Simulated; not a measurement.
# B on W(110): change of the work function, part 2 of 5

How does B on the shortbridge site change the work function of W(110) as the layer fills?

Plane-wave DFT, LDA, built-in PAW (the session's first sound run).

So far, work function, upper face (eV): step 2 (the clean slab) 5.05.

**3. The covered slab, k-mesh 6×6×1, coverage 0.25 ML**

System of this step: BW16 (B/W(110)). The cell holds 17 atoms: 16 W and 1 B. Its edges and angles: a = 5.473 Å, b = 5.473 Å, c = 26.603 Å, α = 90.0°, β = 90.0°, γ = 70.5°. Vacuum lies along c.

The clean slab as it ended is repeated in the plane and the adsorbate is set on one face; the cell's size fixes the coverage, and the k-mesh shrinks with it to keep the sampling density about even. Adsorbate and upper layers relax, since the dipole depends on the height.

File input.yaml:

```yaml
crystal:
  lattice:
    - [4.468914857, -3.16, 0.0]
    - [4.468914857, 3.16, 0.0]
    - [0.0, 0.0, 26.6034923763]
  atoms:
    - { symbol: W, position: [0.0, 0.0, 0.3383014483] }
    - { symbol: W, position: [0.25, 0.25, 0.4222925799] }
    - { symbol: W, position: [0.0, 0.0, 0.5050682759] }
    - { symbol: W, position: [0.25, 0.25, 0.584853993] }
    - { symbol: W, position: [0.0, 0.5, 0.3383014483] }
    - { symbol: W, position: [0.25, 0.75, 0.4222925799] }
    - { symbol: W, position: [0.0, 0.5, 0.5050682759] }
    - { symbol: W, position: [0.25, 0.75, 0.584853993] }
    - { symbol: W, position: [0.5, 0.0, 0.3383014483] }
    - { symbol: W, position: [0.75, 0.25, 0.4222925799] }
    - { symbol: W, position: [0.5, 0.0, 0.5050682759] }
    - { symbol: W, position: [0.75, 0.25, 0.584853993] }
    - { symbol: W, position: [0.5, 0.5, 0.3383014483] }
    - { symbol: W, position: [0.75, 0.75, 0.4222925799] }
    - { symbol: W, position: [0.5, 0.5, 0.5050682759] }
    - { symbol: W, position: [0.75, 0.75, 0.584853993] }
    - { symbol: B, position: [0.0, 0.25, 0.6616985517] }
kpoints:
  mp_grid: { grid: [6, 6, 1] }
hamiltonian:
  xc: lda
scf:
  occupations: { method: fermi_dirac, width: 0.1 }
  convergence: { dr2_threshold: 1.0e-08 }
efield:
  axis: 3
  dipole_correction: true
  ramp_position: 0.97
  ramp_width: 0.06
relax:
  f_tol: 0.02
  max_steps: 60
  constraints: [{ sites: [0, 1, 4, 5, 8, 9, 12, 13] }]
output:
  bader: true
  dos: { projected: true, e_range: [-8, 4] }
  write_potential: true
  write_density: true
  volumetric_format: npy
  elf: true
```

The run is started by

```console
dft run input.yaml --threads 4 --pin off --max-ram 6144MiB --backend cpu --events-out ev --progress --plain --runs-dir out
```

Numbers of over 12 decimals in the logs are rounded to 6 here.

Log:

```text
[...]
Crystal: 17 atoms, lattice volume = 751.377 Å³
Basis set: ecut = 420 eV, 14697 PW (Γ)
Bands: 137, of which v1, the nominal top of the filled ones, is band 114 counted from 1 (113 counted from 0)
Symmetry: 2 space group operations
[...]
k-points: 20 of 36
[...]
SCF iter   1: F=—  HF=-162212.044287 eV  |F-HF|=—  |Δ(HF+E_count)|=         —  Δρ=9.34e-3  dr2=7.93e0  ethr=1.77e-3  p=-0.044 e·Å  D=-1.07e-2 V/Å  ΔV_dip=0.28 eV  dr2_dipole=2.75e-1  V_vac-E_F(+/−)=5.70/5.42 eV  ⟨swp⟩=9.2  Hψ=13551  notcnv=0
[...]
SCF iter  11: F=-162211.702787 eV  HF=-162211.702787 eV  |F-HF|=5.24e-10  |Δ(HF+E_count)|=   1.05e-9  Δρ=2.65e-7  dr2=7.94e-10  ethr=4.41e-12  p=-0.066 e·Å  D=-1.59e-2 V/Å  ΔV_dip=0.42 eV  dr2_dipole=1.48e-12  V_vac-E_F(+/−)=5.60/5.18 eV  ⟨swp⟩=10.8  Hψ=18126  notcnv=0
SCF 1 converged in 11 iterations: F = -162211.702787 eV  dr2 = 7.94e-10
[...]
relax step   1: F+E_penalty+E_count = -162211.70278692 eV  Δ(F+E_penalty+E_count) = +0.000e0 eV  max|allowed force component| = 3.584e0 eV/Å  Δτ_max = 0.0000 Å  (11 SCF iters, accepted)
[...]
SCF iter  10: F=-162212.641351 eV  HF=-162212.641351 eV  |F-HF|=3.49e-10  |Δ(HF+E_count)|=  8.73e-10  Δρ=4.32e-7  dr2=3.01e-9  ethr=4.41e-12  p=-0.073 e·Å  D=-1.75e-2 V/Å  ΔV_dip=0.47 eV  dr2_dipole=2.51e-10  V_vac-E_F(+/−)=5.62/5.16 eV  ⟨swp⟩=10.6  Hψ=22645  notcnv=0
SCF 2 converged in 10 iterations: F = -162212.641351 eV  dr2 = 3.01e-9
[...]
relax step   2: F+E_penalty+E_count = -162212.64135141 eV  Δ(F+E_penalty+E_count) = -9.386e-1 eV  max|allowed force component| = 2.836e0 eV/Å  Δτ_max = 0.1949 Å  (10 SCF iters, accepted)
[...]
SCF iter   9: F=-162213.021096 eV  HF=-162213.021096 eV  |F-HF|=8.53e-9  |Δ(HF+E_count)|=   5.85e-8  Δρ=6.52e-7  dr2=7.70e-9  ethr=4.41e-12  p=-0.078 e·Å  D=-1.88e-2 V/Å  ΔV_dip=0.50 eV  dr2_dipole=9.93e-10  V_vac-E_F(+/−)=5.64/5.14 eV  ⟨swp⟩=12.8  Hψ=21819  notcnv=0
SCF 3 converged in 9 iterations: F = -162213.021096 eV  dr2 = 7.70e-9
[...]
relax step   3: F+E_penalty+E_count = -162213.02109588 eV  Δ(F+E_penalty+E_count) = -3.797e-1 eV  max|allowed force component| = 5.323e-1 eV/Å  Δτ_max = 0.1949 Å  (9 SCF iters, accepted)
[...]
relax step   4: F+E_penalty+E_count = -162213.07275759 eV  Δ(F+E_penalty+E_count) = -5.166e-2 eV  max|allowed force component| = 4.292e-1 eV/Å  Δτ_max = 0.1953 Å  (9 SCF iters, accepted)
[...]
relax step   5: F+E_penalty+E_count = -162213.12092838 eV  Δ(F+E_penalty+E_count) = -4.817e-2 eV  max|allowed force component| = 1.103e-1 eV/Å  Δτ_max = 0.0540 Å  (9 SCF iters, accepted)
[...]
relax step   6: F+E_penalty+E_count = -162213.12398358 eV  Δ(F+E_penalty+E_count) = -3.055e-3 eV  max|allowed force component| = 2.055e-2 eV/Å  Δτ_max = 0.0142 Å  (7 SCF iters, accepted)
SCF iter   1: F=—  HF=-162213.123897 eV  |F-HF|=—  |Δ(HF+E_count)|=         —  Δρ=1.28e-4  dr2=1.22e-4  ethr=9.34e-7  p=-0.069 e·Å  D=-1.66e-2 V/Å  ΔV_dip=0.44 eV  dr2_dipole=5.81e-8  V_vac-E_F(+/−)=5.58/5.14 eV  ⟨swp⟩=2.6  Hψ=4404  notcnv=0
[...]
SCF iter   6: F=-162213.124074 eV  HF=-162213.124074 eV  |F-HF|=1.08e-9  |Δ(HF+E_count)|=   1.54e-8  Δρ=4.01e-7  dr2=1.94e-9  ethr=4.41e-12  p=-0.069 e·Å  D=-1.67e-2 V/Å  ΔV_dip=0.44 eV  dr2_dipole=5.50e-13  V_vac-E_F(+/−)=5.58/5.14 eV  ⟨swp⟩=11.8  Hψ=20598  notcnv=0
SCF 7 converged in 6 iterations: F = -162213.124074 eV  dr2 = 1.94e-9
relax step   7: F+E_penalty+E_count = -162213.12407400 eV  Δ(F+E_penalty+E_count) = -9.042e-5 eV  max|allowed force component| = 6.027e-3 eV/Å  Δτ_max = 0.0032 Å  (6 SCF iters, accepted)
NSCF: frozen V_eff on 20 k-points
[...]
SCF converged after 6 iterations
Free energy (F): -162213.124074 eV
[...]
Internal energy: -162212.764321 eV  (E = F + TS)
E sigma→0 (E₀):  -162212.944197 eV
Entropy (-TS):   -0.359753 eV (-21.162 meV/atom)
Fermi energy:    4.129102 eV
Dipole field:    D = -0.016706 V/Å  (p = -0.069371 e·Å, saw-weighted, corrected)
Work function:   Φ+ = 5.5840 eV   Φ− = 5.1396 eV
[...]
--- Forces (eV/Å), atoms counted from 1 ---
  atom   1  W     -0.00505680     0.05193174     0.93835028
  atom   2  W     -0.01596657    -0.00898777    -0.98310070
  atom   3  W      0.00055370     0.00020232    -0.00091279
  atom   4  W     -0.00369637     0.00200642     0.00257574
  atom   5  W      0.00505680    -0.05193174     0.93835028
  atom   6  W     -0.03109572     0.01591771    -0.92921740
  atom   7  W     -0.00055370    -0.00020232    -0.00091279
  atom   8  W      0.00261168     0.00196317     0.00310917
  atom   9  W     -0.02656915     0.01290721     0.97391211
  atom  10  W      0.01596657     0.00898777    -0.98310070
  atom  11  W     -0.00052771    -0.00076611    -0.00220021
  atom  12  W      0.00369637    -0.00200642     0.00257574
  atom  13  W      0.02656915    -0.01290721     0.97391211
  atom  14  W      0.03109572    -0.01591771    -0.92921740
  atom  15  W      0.00052771     0.00076611    -0.00220021
  atom  16  W     -0.00261168    -0.00196317     0.00310917
  atom  17  B     -0.00000000     0.00000000    -0.00602689
  max |Σ_I F_I| component: 9.94e-4 eV/Å
--- Band table (eV; the first three rows and the last of 20) ---
  k-point 0: bands = [... 110 lower, 4.7468, 4.8532, 4.9330, 4.9717, 5.0701, 5.2302, 5.4168, 5.7489, ... 19 higher]
  k-point 1: bands = [... 110 lower, 4.3522, 4.4190, 4.4452, 4.6268, 5.0946, 5.2813, 5.4053, 5.4495, ... 19 higher]
  k-point 2: bands = [... 110 lower, 3.6638, 3.8079, 4.0287, 4.1321, 4.4042, 4.6857, 4.8589, 4.9748, ... 19 higher]
  k-point 19: bands = [... 110 lower, 3.3497, 3.3505, 3.4828, 3.4933, 3.5725, 3.6337, 3.9736, 4.0200, ... 19 higher]
--- Relaxed structure (7 steps of the walk, 7 accepted, 0 SCFs on fresh bases) ---
  F+E_penalty+E_count = -162213.12407400 eV   max|allowed force component| = 6.027e-3 eV/Å
  atoms:
    - { symbol: W, position: [0.0, 0.0, 0.3383014483] }
    - { symbol: W, position: [0.250000, 0.250000, 0.4222925799] }
    - { symbol: W, position: [0.00288823, -0.000615026, 0.505217] }
    - { symbol: W, position: [0.261156, 0.245002, 0.586085] }
    - { symbol: W, position: [0.0, 0.500000, 0.3383014483] }
    - { symbol: W, position: [0.250000, 0.750000, 0.4222925799] }
    - { symbol: W, position: [-0.00288823, 0.500615, 0.505217] }
    - { symbol: W, position: [0.246226, 0.752697, 0.586116] }
    - { symbol: W, position: [0.500000, 0.0, 0.3383014483] }
    - { symbol: W, position: [0.750000, 0.250000, 0.4222925799] }
    - { symbol: W, position: [0.505923, -0.00345495, 0.504566] }
    - { symbol: W, position: [0.738844, 0.254998, 0.586085] }
    - { symbol: W, position: [0.500000, 0.500000, 0.3383014483] }
    - { symbol: W, position: [0.750000, 0.750000, 0.4222925799] }
    - { symbol: W, position: [0.494077, 0.503455, 0.504566] }
    - { symbol: W, position: [0.753774, 0.747303, 0.586116] }
    - { symbol: B, position: [0.0, 0.250000, 0.641590] }
--- Bader charges: 17 sites ---
  site symbol  charge [e]  shift [e]
     0      W     -0.0536     0.0000
     1      W      0.0491     0.0000
     2      W      0.0341     0.0000
     3      W      0.0986     0.0015
     4      W     -0.0536     0.0000
     5      W      0.0484     0.0000
     6      W      0.0341     0.0000
     7      W      0.0707     0.0000
     8      W     -0.0546     0.0000
     9      W      0.0491     0.0000
    10      W      0.0365     0.0000
    11      W      0.0986     0.0015
    12      W     -0.0546     0.0000
    13      W      0.0484     0.0000
    14      W      0.0365     0.0000
    15      W      0.0707     0.0000
    16      B     -0.4583     0.0031
  estimated error of the sums over rays = 9.6e-4 e
```

Wall time 17 min (4 threads of Arm Neoverse N1, shared host); peak memory 3.2 GiB; 59 min of CPU time.

Step by step:

```csv
step,energy less that of the first step (eV),largest force component (eV/Å)
1,0.0000,3.5843
2,-0.9386,2.8363
3,-1.3183,0.5323
4,-1.3700,0.4292
5,-1.4181,0.1103
6,-1.4212,0.0206
7,-1.4213,0.0060
```

The run keeps the 2 symmetry operations that it works with, so distortions that break them were not tested.

The atoms that moved most (Å):

```csv
atom,dx,dy,dz,length
B17,0.000,0.000,-0.535,0.535
W12,-0.028,0.051,0.033,0.067
W4,0.028,-0.051,0.033,0.067
W8,-0.005,0.020,0.034,0.040
W16,0.005,-0.020,0.034,0.040
W15,-0.011,0.030,-0.013,0.034
W11,0.011,-0.030,-0.013,0.034
W3,0.010,-0.011,0.004,0.016
```

Final coordinates:

```xyz
17
Lattice="4.4689 -3.1600 0.0000 4.4689 3.1600 0.0000 0.0000 0.0000 26.6035" Properties=species:S:1:pos:R:3
W     0.0000    0.0000    9.0000
W     2.2345    0.0000   11.2345
W     0.0102   -0.0111   13.4405
W     2.2620   -0.0510   15.5919
W     2.2345    1.5800    9.0000
W     4.4689    1.5800   11.2345
W     2.2243    1.5911   13.4405
W     4.4641    1.6004   15.5927
W     2.2345   -1.5800    9.0000
W     4.4689   -1.5800   11.2345
W     2.2455   -1.6096   13.4232
W     4.4414   -1.5290   15.5919
W     4.4689    0.0000    9.0000
W     6.7034    0.0000   11.2345
W     4.4579    0.0296   13.4232
W     6.7082   -0.0204   15.5927
B     1.1172    0.7900   17.0685
```

This step gave:

* energy at zero smearing: -162212.9442 eV
* work function, upper face: 5.584 eV
* work function, lower face: 5.140 eV
* dipole along the normal: -0.06937 e·Å
* step between the vacuum levels: 0.4444 eV

Running mean over 2.234 Å of the planar mean; the ramp of the sawtooth is left out. The electron's electrostatic potential energy less the Fermi level by z:

z (Å), electron's electrostatic potential energy less the Fermi level (eV) and a bar from the least value:
```
      3.5        5.1 #############################
      4.0        5.1 #############################
      4.5        5.1 #############################
      5.0        5.1 #############################
      5.5        5.1 #############################
      6.0        5.0 #############################
      6.5        4.7 #############################
      7.0        3.5 ###########################
      7.5        0.1 #####################
      8.0       -5.5 ############
      8.5      -10.2 #####
      9.0      -12.0 ##
      9.5      -12.2 #
     10.0      -12.3 #
     10.5      -12.4 #
     11.0      -12.5 #
     11.5      -12.7 #
     12.0      -12.9 
     12.5      -12.9 
     13.0      -12.7 #
     13.5      -12.6 #
     14.0      -12.9 
     14.5      -13.1 
     15.0      -12.8 #
     15.5      -12.3 #
     16.0      -11.3 ###
     16.5       -7.5 #########
     17.0       -1.8 ##################
     17.5        2.2 #########################
     18.0        4.0 ###########################
     18.5        5.0 #############################
     19.0        5.4 ##############################
     19.5        5.5 ##############################
     20.0        5.6 ##############################
     20.5        5.6 ##############################
     21.0        5.6 ##############################
     21.5        5.6 ##############################
     22.0        5.6 ##############################
     22.5        5.6 ##############################
     23.0        5.6 ##############################
```

The density of states has structure finer than the step of the table below, so its rows give means over 0.25 eV, whole bins alone (the curve runs from -8 to 1.98 eV). Peaks (eV: height): -3.130: 28.6, -3.070: 31.0, -2.830: 27.9, -2.620: 25.3, -2.200: 26.8, -2.080: 27.0, -1.470: 24.2.

Table of density of states by energy, zero at the Fermi level; means over each step:

```csv
energy (eV),density of states (states/eV a cell)
-7.75,1.97
-7.50,2.33
-7.25,2.89
-7.00,2.27
-6.75,2.61
-6.50,4.81
-6.25,2.83
-6.00,8.67
-5.75,8.84
-5.50,10.7
-5.25,10.7
-5.00,12.4
-4.75,15.1
-4.50,17.9
-4.25,11.9
-4.00,12.5
-3.75,10.2
-3.50,12.8
-3.25,22.1
-3.00,21.6
-2.75,21.6
-2.50,20.1
-2.25,21.3
-2.00,21.3
-1.75,20.1
-1.50,19.9
-1.25,15.9
-1.00,13.4
-0.75,14.5
-0.50,13.4
-0.25,10.9
0.00,10.9
0.25,11.8
0.50,12.7
0.75,14.3
1.00,16.5
1.25,17.0
1.50,20.1
1.75,18.9
```

Projected DOS per atom over height of the atomic layer and energy from the Fermi level. Layers: W4 W4 W4 W4 B from below.

Values in states/eV, 22 rows by 5 columns, each cell a mean:
```
1.02 1.16 1.08 1.06 0.48
1.11 1.11 1.05 0.97 0.39
1.13 0.75 0.73 0.94 0.44
1.00 0.56 0.50 0.70 0.42
0.87 0.41 0.38 0.70 0.60
0.99 0.46 0.48 0.92 1.09
1.12 0.42 0.52 1.04 0.93
1.59 0.76 0.72 1.23 0.60
1.58 0.96 0.98 1.33 0.52
1.25 1.18 1.11 1.38 0.51
1.39 1.30 1.23 1.25 0.42
0.89 1.63 1.63 0.90 0.27
0.52 0.64 0.74 0.65 0.36
0.70 0.77 0.76 0.77 0.26
0.90 1.22 1.13 0.87 0.21
0.45 0.95 0.94 0.58 0.18
0.40 0.86 0.88 0.37 0.16
0.33 0.65 0.67 0.29 0.25
0.13 0.22 0.30 0.18 0.39
0.07 0.13 0.12 0.17 0.40
0.08 0.17 0.13 0.20 0.33
0.05 0.12 0.11 0.12 0.15
```
Columns: height of the atomic layer (Å) from 9 to 17.1 (not evenly spaced); rows upwards: energy from the Fermi level (eV) from -7.96 to 1.95.

ELF in the ca plane at fractional y = 0.245, with atoms of W and B within 0.2 Å of it. It is the smooth field of the valence electrons, not physical close to the nuclei.

Ten even steps from '0' (0.00) to '9' (0.90), each cell a mean:
```
54434433333444334432346634787420000000000000
44334325663344334424654799987420000000000000
54334347566344334347666589986310000000000000
54444356147344444356147357764210000000000000
54444347565244444357566223331000000000000000
54434324653344334335663111110000000000000000
54434433333444344432343321000000000000000000
54434443334544344443345431000000000000000000
54334423442344334423543211100000000000000000
44334336774244334347675112211000000000000000
54344357256344444356256335653100000000000000
54444347356344444346356479975310000000000000
54344336774244334336764699986420000000000000
54434423442344334433335767887420000000000000
54434443334554444443357401687420000000000000
```
Columns run along c (16.0 Å, from fractional 0.31 to 0.91 of the cell), rows up along a (5.5 Å). Atoms in or near the plane, at fractional coordinates: W at (0.42, 0.25), W at (0.59, 0.26), W at (0.42, 0.75), W at (0.59, 0.74), B at (0.64, 0.00).

Valence density in the ca plane at fractional y = 0.245, with atoms of W and B within 0.2 Å of it. It is the smooth field of the valence electrons, not physical close to the nuclei.

Ten even steps from '0' (0.0 e/Å³) to '9' (4.9 e/Å³), each cell a mean:
```
00000000110000000000111111000000000000000000
00000013541000000012432111000000000000000000
00000027994100000027984100000000000000000000
00000039996100000039995100000000000000000000
00000027984100000028994000000000000000000000
00000012431000000013541000000000000000000000
00000000110000000001110000000000000000000000
00000000000000000000100000000000000000000000
00000001221000000002321000000000000000000000
00000015873000000026973000000000000000000000
00000039996100000039995100000000000000000000
00000038995100000038995100000000000000000000
00000015762000000014752110000000000000000000
00000001211000000001111111000000000000000000
00000000000000000000011100000000000000000000
```
Columns run along c (16.0 Å, from fractional 0.31 to 0.91 of the cell), rows up along a (5.5 Å). Atoms in or near the plane, at fractional coordinates: W at (0.42, 0.25), W at (0.59, 0.26), W at (0.42, 0.75), W at (0.59, 0.74), B at (0.64, 0.00).

Electrostatic potential energy in the ca plane at fractional y = 0.245, with atoms of W and B within 0.2 Å of it. With pseudopotentials it is smooth inside the atoms' cores, unlike the true potential.

Ten even steps from '0' (-58 eV) to '9' (10 eV), each cell a mean:
```
98889988778998888988887412799999999999999999
99889874336898889875446767899999999999999999
99999851003789999851014789999999999999999999
99999840002689999840002799999999999999999999
99999851003799999851003799999999999999999999
99889875346899889874336899999999999999999999
98889988778998889987778999999999999999999999
98889998888998889998888999999999999999999999
98889986567898889886557899999999999999999999
99899862114799889862014899999999999999999999
99999840002789999840002799999999999999999999
99999840002789999840003799999999999999999999
99999863125899899863225788999999999999999999
98889987667898889987677634899999999999999999
98889998888998889998887301699999999999999999
```
Columns run along c (16.0 Å, from fractional 0.31 to 0.91 of the cell; values clipped at the 3rd and 97th percentile), rows up along a (5.5 Å). Atoms in or near the plane, at fractional coordinates: W at (0.42, 0.25), W at (0.59, 0.26), W at (0.42, 0.75), W at (0.59, 0.74), B at (0.64, 0.00).

The relaxation took 7 steps and lowered the energy by 1.4 eV; the largest force on the free atoms ends at 0.0060 eV/Å.

By hand: a sheet of dipoles makes a step −p/(ε₀A) in the electron's potential. With e/ε₀ = 180.95 V·Å, p = -0.06937 e·Å and A = 28.24 Å², that is −180.95 × (-0.06937) / 28.24 = +0.444 eV, and the two vacuum levels of the run differ by +0.444 eV.

The covered face has 5.58 eV, +0.54 eV against the clean one; the bare back face has moved by -0.04 eV, a measure of how thin the slab is.

[end of part 2 of 5]

[Logs are printed without paths, hosts, clocks, repeated set-up lines and the standing remarks that a program may print on its own settings, such as how far it seeks lower states.]

[Hosts, paths, dates, database ids (printed as entryN), source tags and the programs' standing remarks are cut or masked in the printed files.]

[Maps of the electrostatic potential energy from the program leave out the sawtooth potential of an applied field or a dipole correction, so their vacuum need not be flat; planar profiles and work functions include it.]

[The density of states shown here was stored with 400 of the rows of the run's finer table, so its peaks can read low, often by over a quarter, or be missed, and its means over a window can be off by a tenth or more.]
